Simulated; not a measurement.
# What GeF2 (model cell, started as fluorite) distorts into, part 2 of 3

Which phase does GeF2 (model cell, started as fluorite) fall into along its unstable mode, and how much energy does it gain?

DFT PBEsol, scalar-relativistic, plane waves, PAW.

So far, highest frequency on the path or at a solved wavevector (cm⁻¹): step 2 (response at finite wavevector) 376. Also lowest frequency on the path (cm⁻¹): step 2 -143.

The structure was built from a prototype and need not be the compound's stable phase.

### Step 4. The mode frozen in, largest atomic shift 0.32 Å

The atoms are moved along the unstable eigenvector, the largest shift by 0.32 Å, with the cell fixed.

input.yaml

```yaml
crystal:
  lattice:
    - [0.0, -2.7266772251, -2.7266772251]
    - [0.0, 2.7266772251, -2.7266772251]
    - [10.9067089003, 0.0, 0.0]
  atoms:
    - { symbol: Ge, position: [0.4646511641, 0.4646511641, 0.75] }
    - { symbol: Ge, position: [0.5353488359, 0.5353488359, 0.25] }
    - { symbol: Ge, position: [-0.0353488359, 0.0353488359, 0.5] }
    - { symbol: Ge, position: [0.0353488359, -0.0353488359, 0.0] }
    - { symbol: F, position: [0.0417776565, 0.5717020921, 0.875] }
    - { symbol: F, position: [-0.0417776565, 0.4282979079, 0.375] }
    - { symbol: F, position: [0.5717020921, 0.0417776565, 0.625] }
    - { symbol: F, position: [0.4282979079, -0.0417776565, 0.125] }
    - { symbol: F, position: [-0.0717020921, 0.5417776565, 0.125] }
    - { symbol: F, position: [0.0717020921, 0.4582223435, 0.625] }
    - { symbol: F, position: [0.4582223435, 0.0717020921, 0.875] }
    - { symbol: F, position: [0.5417776565, -0.0717020921, 0.375] }
kpoints:
  mp_grid: { grid: [6, 6, 2] }
hamiltonian:
  xc: pbesol
scf:
  occupations: { method: gaussian, width: 0.02 }
output:
  forces: true
  stress: true
  eigenvalues: true
```

Launch:

```console
> dft run input.yaml --threads 4 --pin off --max-ram 7168MiB --backend cpu --events-out ev --progress --plain --runs-dir out
```

Numbers of over 12 decimals in the logs are rounded to 6 here.

What it wrote:

```text
[...]
Crystal: 12 atoms, lattice volume = 162.178 Å³
Basis set: ecut = 420 eV, 3245 PW (Γ), exchange–correlation on 54×54×150 points (8 copies of the dense FFT grid, shifted against one another)
Bands: 68, of which v1, the nominal top of the filled ones, is band 56 counted from 1 (55 counted from 0)
Symmetry: 8 space group operations
[...]
k-points: 20 of 72
[...]
k-point 0: bands = [... 52 lower, 2.6388, 3.9170, 3.9170, 5.0539, 9.2871, 9.9081, 9.9081, 10.6248, ... 5 higher]
  k-point 1: bands = [... 52 lower, 2.9150, 2.9150, 4.7411, 4.7411, 9.3984, 9.3984, 10.5432, 10.5432, ... 5 higher]
  k-point 2: bands = [... 52 lower, 2.9230, 4.2376, 4.2970, 5.1358, 9.7501, 9.9003, 10.0486, 10.4250, ... 5 higher]
  k-point 19: bands = [... 52 lower, 4.8704, 4.8704, 4.8704, 4.8704, 9.4427, 9.4427, 9.4427, 9.4427, ... 5 higher]
[key lines of the parts left out:]
SCF converged after 7 iterations
Free energy (F): -23418.216829 eV
Fermi energy:    7.065353 eV
P = ⅓ Tr σ = 5.9635 GPa (59.635 kbar)
```

Run time: 4.8 s. Hardware: 4 threads of Arm Neoverse V1, shared host; peak memory 0.57 GiB; 18 s of CPU time.

A gap read on the k-mesh alone can miss the band edges.

Numbers from this step:

```
pressure                         : 5.964 GPa
gap on the k-mesh                : 3.682 eV
energy from the undistorted cell : -23.40 meV/atom
```

The energy, extrapolated to zero smearing, is -23.40 meV/atom against the undistorted cell.

### Step 5. Energy along the mode, all amplitudes (two of the runs are shown above)

An imaginary frequency means negative curvature, so the energy should fall and then rise again as anharmonic terms take over.

Numbers from this step:

| Property | Result |
| --- | --- |
| depth at the lowest point sampled | 23.40 meV/atom |
| largest atomic shift at that point | 0.32 Å |

Table of energy from the parent by largest atomic shift:

```csv
largest atomic shift (Å),energy from the parent (meV/atom)
0.000,0
0.040,-1.06
0.080,-4.10
0.140,-11.4
0.220,-21.8
0.320,-23.4
0.450,27.2
```

Displacement at unit largest shift by atom:

```csv
atom,x (Å),y (Å),z (Å),size
Ge1,0.00,0.00,0.60,0.60
Ge2,0.00,0.00,-0.60,0.60
Ge3,0.00,0.60,0.00,0.60
Ge4,0.00,-0.60,0.00,0.60
F5,0.00,0.26,-0.97,1.00
F6,0.00,-0.26,0.97,1.00
F7,0.00,-0.26,-0.97,1.00
F8,0.00,0.26,0.97,1.00
F9,0.00,0.97,0.26,1.00
F10,0.00,-0.97,-0.26,1.00
F11,0.00,0.97,-0.26,1.00
F12,0.00,-0.97,0.26,1.00
```

The lowest of the steps tried is at 0.32 Å, 23.4 meV/atom below the parent; the bottom of the well need not coincide with a step.

### Step 6. Relaxing from the distorted cell

Starting from the lowest point found, all atoms and the cell are let go, so that strain and other modes of the same symmetry can join in.

Edit input.yaml of step 4 so:

```diff
@@ -23,3 +23,3 @@
 scf:
-  occupations: { method: gaussian, width: 0.02 }
+  occupations: { method: fixed }
 output:
@@ -28 +28,6 @@
   eigenvalues: true
+relax:
+  adjacent_minimum: "off"
+  f_tol: 0.002
+  max_steps: 120
+  cell: { stress_tol: 0.03 }
```

What it wrote:

```text
[...]
Crystal: 12 atoms, lattice volume = 162.178 Å³
Basis set: ecut = 420 eV, 3245 PW (Γ), exchange–correlation on 54×54×150 points (8 copies of the dense FFT grid, shifted against one another)
Bands: 68, of which v1, the nominal top of the filled ones, is band 56 counted from 1 (55 counted from 0)
Symmetry: 8 space group operations
[...]
k-points: 20 of 72
[...]
SCF iter   1: F=—  HF=-23418.279398 eV  |F-HF|=—  |Δ(HF+E_count)|=         —  Δρ=1.49e-2  dr2=2.27e-1  ethr=1.77e-3  ⟨swp⟩=4.1  Hψ=4371  notcnv=0  defer=163
[...]
SCF iter   7: F=-23418.216829 eV  HF=-23418.216829 eV  |F-HF|=5.01e-8  |Δ(HF+E_count)|=   2.59e-7  Δρ=2.79e-6  dr2=1.86e-8  ethr=8.93e-11  ⟨swp⟩=9.4  Hψ=5840  notcnv=0
SCF 1 converged in 7 iterations: F = -23418.216829 eV  dr2 = 1.86e-8
[...]
relax step   1: F+E_penalty+E_count = -23418.21682874 eV  Δ(F+E_penalty+E_count) = +0.000e0 eV  max|allowed force component| = 2.103e-1 eV/Å  Δτ_max = 0.0000 Å  P = +5.964 GPa  Ω = 162.178 Å³  (7 SCF iters, dr2 threshold 1.00e-7 eV, accepted)
Crystal: 12 atoms, lattice volume = 174.791 Å³
Basis set: ecut = 420 eV, 3443 PW (Γ), exchange–correlation on 54×54×150 points (8 copies of the dense FFT grid, shifted against one another)
[...]
iter 1 solved again at ethr=1.12e-4 eV; its pass at ethr=3.10e-3 eV (dr2=1.25e-1 eV) is discarded
[...]
SCF iter   7: F=-23418.587327 eV  HF=-23418.587325 eV  |F-HF|=2.92e-6  |Δ(HF+E_count)|=   1.99e-5  Δρ=1.80e-5  dr2=8.56e-7  ethr=1.07e-9  ⟨swp⟩=7.0  Hψ=6624  notcnv=0
SCF 2 converged in 7 iterations: F = -23418.587327 eV  dr2 = 8.56e-7
[...]
relax step   2: F+E_penalty+E_count = -23418.58732744 eV  Δ(F+E_penalty+E_count) = -3.705e-1 eV  max|allowed force component| = 2.082e-1 eV/Å  Δτ_max = 0.0310 Å  P = -0.689 GPa  Ω = 174.791 Å³  energy of the carried Pulay correction = -5.007e-2 eV  (7 SCF iters, dr2 threshold 1.20e-6 eV, accepted)
Crystal: 12 atoms, lattice volume = 177.085 Å³
Basis set: ecut = 420 eV, 3467 PW (Γ), exchange–correlation on 54×54×150 points (8 copies of the dense FFT grid, shifted against one another)
[...]
SCF iter   7: F=-23418.641811 eV  HF=-23418.641810 eV  |F-HF|=2.43e-7  |Δ(HF+E_count)|=   2.48e-6  Δρ=5.36e-6  dr2=7.41e-8  ethr=1.07e-9  ⟨swp⟩=5.0  Hψ=4739  notcnv=0
SCF 3 converged in 7 iterations: F = -23418.641811 eV  dr2 = 7.41e-8
[...]
relax step   3: F+E_penalty+E_count = -23418.64181054 eV  Δ(F+E_penalty+E_count) = -5.448e-2 eV  max|allowed force component| = 3.707e-1 eV/Å  Δτ_max = 0.0341 Å  P = -1.784 GPa  Ω = 177.085 Å³  energy of the carried Pulay correction = -5.878e-2 eV  (7 SCF iters, dr2 threshold 1.20e-6 eV, accepted)
[... from here on, the SCF cycles and remarks between the steps are left out ...]
relax step   4: F+E_penalty+E_count = -23418.87110403 eV  Δ(F+E_penalty+E_count) = -2.293e-1 eV  max|allowed force component| = 2.742e-1 eV/Å  Δτ_max = 0.1177 Å  P = -1.231 GPa  Ω = 180.024 Å³  energy of the carried Pulay correction = -6.977e-2 eV  (7 SCF iters, dr2 threshold 1.20e-6 eV, accepted)
relax step   5: F+E_penalty+E_count = -23418.99061739 eV  Δ(F+E_penalty+E_count) = -1.195e-1 eV  max|allowed force component| = 3.453e-1 eV/Å  Δτ_max = 0.1949 Å  P = +1.070 GPa  Ω = 183.247 Å³  energy of the carried Pulay correction = -8.160e-2 eV  (7 SCF iters, dr2 threshold 1.20e-6 eV, accepted)
relax step   6: F+E_penalty+E_count = -23419.08567192 eV  Δ(F+E_penalty+E_count) = -9.505e-2 eV  max|allowed force component| = 6.456e-2 eV/Å  Δτ_max = 0.1455 Å  P = +1.284 GPa  Ω = 181.950 Å³  energy of the carried Pulay correction = -7.687e-2 eV  (7 SCF iters, dr2 threshold 1.20e-6 eV, accepted)
relax step   7: F+E_penalty+E_count = -23419.10733212 eV  Δ(F+E_penalty+E_count) = -2.166e-2 eV  max|allowed force component| = 3.235e-2 eV/Å  Δτ_max = 0.0346 Å  P = +0.191 GPa  Ω = 183.650 Å³  energy of the carried Pulay correction = -8.307e-2 eV  (6 SCF iters, dr2 threshold 1.20e-6 eV, accepted)
relax step   8: F+E_penalty+E_count = -23419.10624994 eV  Δ(F+E_penalty+E_count) = +1.082e-3 eV  max|allowed force component| = 1.235e-2 eV/Å  Δτ_max = 0.0152 Å  P = +0.031 GPa  Ω = 184.508 Å³  energy of the carried Pulay correction = -8.617e-2 eV  (6 SCF iters, dr2 threshold 9.76e-8 eV, accepted)
relax step   9: F+E_penalty+E_count = -23419.10497438 eV  Δ(F+E_penalty+E_count) = +1.276e-3 eV  max|allowed force component| = 2.496e-3 eV/Å  Δτ_max = 0.0031 Å  P = -0.028 GPa  Ω = 184.896 Å³  energy of the carried Pulay correction = -8.757e-2 eV  (6 SCF iters, dr2 threshold 1.63e-8 eV, accepted)
relax step  10: F+E_penalty+E_count = -23419.10530139 eV  Δ(F+E_penalty+E_count) = -3.270e-4 eV  max|allowed force component| = 8.071e-4 eV/Å  Δτ_max = 0.0011 Å  P = -0.001 GPa  Ω = 184.809 Å³  energy of the carried Pulay correction = -8.726e-2 eV  (6 SCF iters, dr2 threshold 2.63e-9 eV, accepted)
relax step  11: F+E_penalty+E_count = -23419.44561416 eV  Δ(F+E_penalty+E_count) = -3.403e-1 eV  max|allowed force component| = 4.970e-3 eV/Å  Δτ_max = 0.0000 Å  P = +2.736 GPa  Ω = 184.809 Å³  stress off target by 3.72e0 GPa  SCF on the basis re-selected at this cell (its energy is not comparable with the rows above)  (10 SCF iters)
relax step  12: F+E_penalty+E_count = -23419.61066544 eV  Δ(F+E_penalty+E_count) = -1.651e-1 eV  max|allowed force component| = 6.172e-2 eV/Å  Δτ_max = 0.0486 Å  P = +1.185 GPa  Ω = 196.078 Å³  energy of the carried Pulay correction = -5.312e-2 eV  (7 SCF iters, dr2 threshold 1.20e-6 eV, accepted)
relax step  13: F+E_penalty+E_count = -23419.58646636 eV  Δ(F+E_penalty+E_count) = +2.420e-2 eV  max|allowed force component| = 1.516e-1 eV/Å  Δτ_max = 0.1055 Å  P = +0.403 GPa  Ω = 207.151 Å³  energy of the carried Pulay correction = -1.346e-1 eV  (7 SCF iters, dr2 threshold 1.20e-6 eV, accepted)
relax step  14: F+E_penalty+E_count = -23419.58710014 eV  Δ(F+E_penalty+E_count) = -6.338e-4 eV  max|allowed force component| = 5.135e-2 eV/Å  Δτ_max = 0.0159 Å  P = -0.297 GPa  Ω = 207.830 Å³  energy of the carried Pulay correction = -1.399e-1 eV  (6 SCF iters, dr2 threshold 1.20e-6 eV, accepted)
relax step  15: F+E_penalty+E_count = -23419.59030935 eV  Δ(F+E_penalty+E_count) = -3.209e-3 eV  max|allowed force component| = 5.223e-3 eV/Å  Δτ_max = 0.0191 Å  P = -0.004 GPa  Ω = 207.671 Å³  energy of the carried Pulay correction = -1.387e-1 eV  (6 SCF iters, dr2 threshold 2.68e-7 eV, accepted)
[...]
relax step  24: F+E_penalty+E_count = -23419.78714617 eV  Δ(F+E_penalty+E_count) = +2.016e-3 eV  max|allowed force component| = 9.628e-3 eV/Å  Δτ_max = 0.0161 Å  P = +0.037 GPa  Ω = 221.010 Å³  energy of the carried Pulay correction = -5.467e-2 eV  (8 SCF iters, dr2 threshold 6.95e-9 eV, accepted)
relax step  25: F+E_penalty+E_count = -23419.78675774 eV  Δ(F+E_penalty+E_count) = +3.884e-4 eV  max|allowed force component| = 3.482e-3 eV/Å  Δτ_max = 0.0031 Å  P = -0.017 GPa  Ω = 221.086 Å³  energy of the carried Pulay correction = -5.508e-2 eV  (6 SCF iters, dr2 threshold 5.79e-9 eV, accepted)
relax step  26: F+E_penalty+E_count = -23419.78703942 eV  Δ(F+E_penalty+E_count) = -2.817e-4 eV  max|allowed force component| = 2.351e-4 eV/Å  Δτ_max = 0.0007 Å  P = +0.000 GPa  Ω = 221.034 Å³  energy of the carried Pulay correction = -5.480e-2 eV  (6 SCF iters, dr2 threshold 7.58e-10 eV, accepted)
relax step  27: F+E_penalty+E_count = -23419.85560644 eV  Δ(F+E_penalty+E_count) = -6.857e-2 eV  max|allowed force component| = 2.933e-3 eV/Å  Δτ_max = 0.0000 Å  P = +0.177 GPa  Ω = 221.034 Å³  stress off target by 3.37e-1 GPa  SCF on the basis re-selected at this cell (its energy is not comparable with the rows above)  (9 SCF iters)
relax step  28: F+E_penalty+E_count = -23419.85209758 eV  Δ(F+E_penalty+E_count) = +3.509e-3 eV  max|allowed force component| = 3.198e-3 eV/Å  Δτ_max = 0.0151 Å  P = +0.064 GPa  Ω = 224.161 Å³  energy of the carried Pulay correction = -9.974e-3 eV  (6 SCF iters, dr2 threshold 2.83e-7 eV, accepted)
relax step  29: F+E_penalty+E_count = -23419.84731502 eV  Δ(F+E_penalty+E_count) = +4.783e-3 eV  max|allowed force component| = 2.243e-3 eV/Å  Δτ_max = 0.0069 Å  P = -0.005 GPa  Ω = 225.691 Å³  energy of the carried Pulay correction = -1.530e-2 eV  (7 SCF iters, dr2 threshold 2.19e-8 eV, accepted)
relax step  30: F+E_penalty+E_count = -23419.84749060 eV  Δ(F+E_penalty+E_count) = -1.756e-4 eV  max|allowed force component| = 2.374e-3 eV/Å  Δτ_max = 0.0011 Å  P = -0.004 GPa  Ω = 225.644 Å³  energy of the carried Pulay correction = -1.513e-2 eV  (7 SCF iters, dr2 threshold 3.15e-10 eV, accepted)
relax step  31: F+E_penalty+E_count = -23419.84752128 eV  Δ(F+E_penalty+E_count) = -3.068e-5 eV  max|allowed force component| = 1.043e-3 eV/Å  Δτ_max = 0.0003 Å  P = -0.002 GPa  Ω = 225.635 Å³  energy of the carried Pulay correction = -1.510e-2 eV  (6 SCF iters, dr2 threshold 3.52e-10 eV, accepted)
relax step  32: F+E_penalty+E_count = -23419.86433768 eV  Δ(F+E_penalty+E_count) = -1.682e-2 eV  max|allowed force component| = 3.733e-4 eV/Å  Δτ_max = 0.0000 Å  P = +0.040 GPa  Ω = 225.635 Å³  stress off target by 9.35e-2 GPa  SCF on the basis re-selected at this cell (its energy is not comparable with the rows above)  (8 SCF iters)
relax step  33: F+E_penalty+E_count = -23419.86179136 eV  Δ(F+E_penalty+E_count) = +2.546e-3 eV  max|allowed force component| = 5.534e-4 eV/Å  Δτ_max = 0.0070 Å  P = +0.013 GPa  Ω = 226.725 Å³  energy of the carried Pulay correction = -3.284e-3 eV  (6 SCF iters, dr2 threshold 2.18e-8 eV, accepted)
relax step  34: F+E_penalty+E_count = -23419.86059611 eV  Δ(F+E_penalty+E_count) = +1.195e-3 eV  max|allowed force component| = 3.824e-4 eV/Å  Δτ_max = 0.0048 Å  P = -0.004 GPa  Ω = 227.128 Å³  energy of the carried Pulay correction = -4.535e-3 eV  (8 SCF iters, accepted)
relax step  35: F+E_penalty+E_count = -23419.86560069 eV  Δ(F+E_penalty+E_count) = -5.005e-3 eV  max|allowed force component| = 5.323e-4 eV/Å  Δτ_max = 0.0000 Å  P = +0.006 GPa  Ω = 227.128 Å³  stress off target by 3.13e-2 GPa  SCF on the basis re-selected at this cell (its energy is not comparable with the rows above)  (8 SCF iters)
relax step  36: F+E_penalty+E_count = -23419.86461789 eV  Δ(F+E_penalty+E_count) = +9.828e-4 eV  max|allowed force component| = 2.687e-3 eV/Å  Δτ_max = 0.0051 Å  P = +0.009 GPa  Ω = 227.494 Å³  energy of the carried Pulay correction = -1.072e-3 eV  (7 SCF iters, dr2 threshold 2.46e-9 eV, accepted)
relax step  37: F+E_penalty+E_count = -23419.86451289 eV  Δ(F+E_penalty+E_count) = +1.050e-4 eV  max|allowed force component| = 7.040e-4 eV/Å  Δτ_max = 0.0010 Å  P = -0.005 GPa  Ω = 227.530 Å³  energy of the carried Pulay correction = -1.179e-3 eV  (6 SCF iters, dr2 threshold 4.51e-10 eV, accepted)
[...]
SCF iter   7: F=-23419.865829 eV  HF=-23419.865829 eV  |F-HF|=3.64e-11  |Δ(HF+E_count)|=  7.53e-10  Δρ=4.50e-8  dr2=3.03e-12  ethr=1.00e-12  ⟨swp⟩=10.2  Hψ=5809  notcnv=0
SCF 38 converged in 7 iterations: F = -23419.865829 eV  dr2 = 3.03e-12
relax step  38: F+E_penalty+E_count = -23419.86582860 eV  Δ(F+E_penalty+E_count) = -1.316e-3 eV  max|allowed force component| = 6.283e-4 eV/Å  Δτ_max = 0.0000 Å  P = -0.002 GPa  Ω = 227.530 Å³  stress off target by 1.53e-2 GPa  SCF on the basis re-selected at this cell (its energy is not comparable with the rows above)  (7 SCF iters)
[...]
SCF converged after 7 iterations
Free energy (F): -23419.865829 eV
[...]
Internal energy: -23419.865829 eV  (E = F + TS)
E sigma→0 (E₀):  -23419.865829 eV
Fermi energy:    1.470748 eV
[...]
--- Forces (eV/Å), atoms counted from 1 ---
  atom   1  Ge    -0.00000000     0.00000000     0.00062830
  atom   2  Ge    -0.00000000     0.00000000    -0.00062830
  atom   3  Ge     0.00000000     0.00062830    -0.00000000
  atom   4  Ge     0.00000000    -0.00062830    -0.00000000
  atom   5  F     -0.00023905    -0.00014457    -0.00039784
  atom   6  F     -0.00023905     0.00014457     0.00039784
  atom   7  F      0.00023905     0.00014457    -0.00039784
  atom   8  F      0.00023905    -0.00014457     0.00039784
  atom   9  F     -0.00023905     0.00039784    -0.00014457
  atom  10  F     -0.00023905    -0.00039784     0.00014457
  atom  11  F      0.00023905     0.00039784     0.00014457
  atom  12  F      0.00023905    -0.00039784    -0.00014457
  max |Σ_I F_I| component: 5.20e-18 eV/Å
--- Stress (GPa, compression-positive) ---
       -0.015251       0.000000      -0.000000
        0.000000       0.004049       0.000000
       -0.000000       0.000000       0.004049
  P = ⅓ Tr σ = -0.0024 GPa (-0.024 kbar)
--- Band table (eV; the first three rows and the last of 20) ---
  k-point 0: bands = [... 52 lower, -0.5548, 0.5707, 0.5707, 1.4707, 6.2983, 6.6215, 6.6648, 6.6648, ... 8 higher]
  k-point 1: bands = [... 52 lower, -0.1387, -0.1387, 1.2057, 1.2057, 6.3561, 6.3561, 6.7868, 6.7868, ... 8 higher]
  k-point 2: bands = [... 52 lower, -0.3861, 0.5554, 0.7056, 1.4265, 6.3409, 6.4158, 6.5285, 6.8765, ... 8 higher]
  k-point 19: bands = [... 52 lower, 1.0271, 1.0271, 1.0271, 1.0271, 6.2580, 6.2580, 6.2580, 6.2580, ... 8 higher]
--- Relaxed structure (32 steps of the walk, 31 accepted, 6 SCFs on fresh bases) ---
  F+E_penalty+E_count = -23419.86582860 eV   max|allowed force component| = 6.283e-4 eV/Å   (the final SCF, on the basis selected at the relaxed cell)
  cell:  # Å, volume = 227.5303 Å³
    - [0, -3.336147, -3.336147]
    - [0, 3.336147, -3.336147]
    - [10.221603, 0, 0]
  atoms:
    - { symbol: Ge, position: [0.410470, 0.410470, 0.75] }
    - { symbol: Ge, position: [0.589530, 0.589530, 0.25] }
    - { symbol: Ge, position: [-0.089530, 0.089530, 0.5] }
    - { symbol: Ge, position: [0.089530, -0.089530, -4.451565452093537e-19] }
    - { symbol: F, position: [0.134209, 0.563703, 0.912156] }
    - { symbol: F, position: [-0.134209, 0.436297, 0.412156] }
    - { symbol: F, position: [0.563703, 0.134209, 0.587844] }
    - { symbol: F, position: [0.436297, -0.134209, 0.087844] }
    - { symbol: F, position: [-0.063703, 0.634209, 0.162156] }
    - { symbol: F, position: [0.063703, 0.365791, 0.662156] }
    - { symbol: F, position: [0.365791, 0.063703, 0.837844] }
    - { symbol: F, position: [0.634209, -0.063703, 0.337844] }
```

Run time: 4.6 min. Hardware: 4 threads; peak memory 0.75 GiB.

(Part 2 of 3 ends here.)

[Logs are printed without paths, hosts, clocks, repeated set-up lines and the standing remarks that a program may print on its own settings, such as how far it seeks lower states.]

[Hosts, paths, dates, database ids (printed as entryN), source tags and the programs' standing remarks are cut or masked in the printed files.]
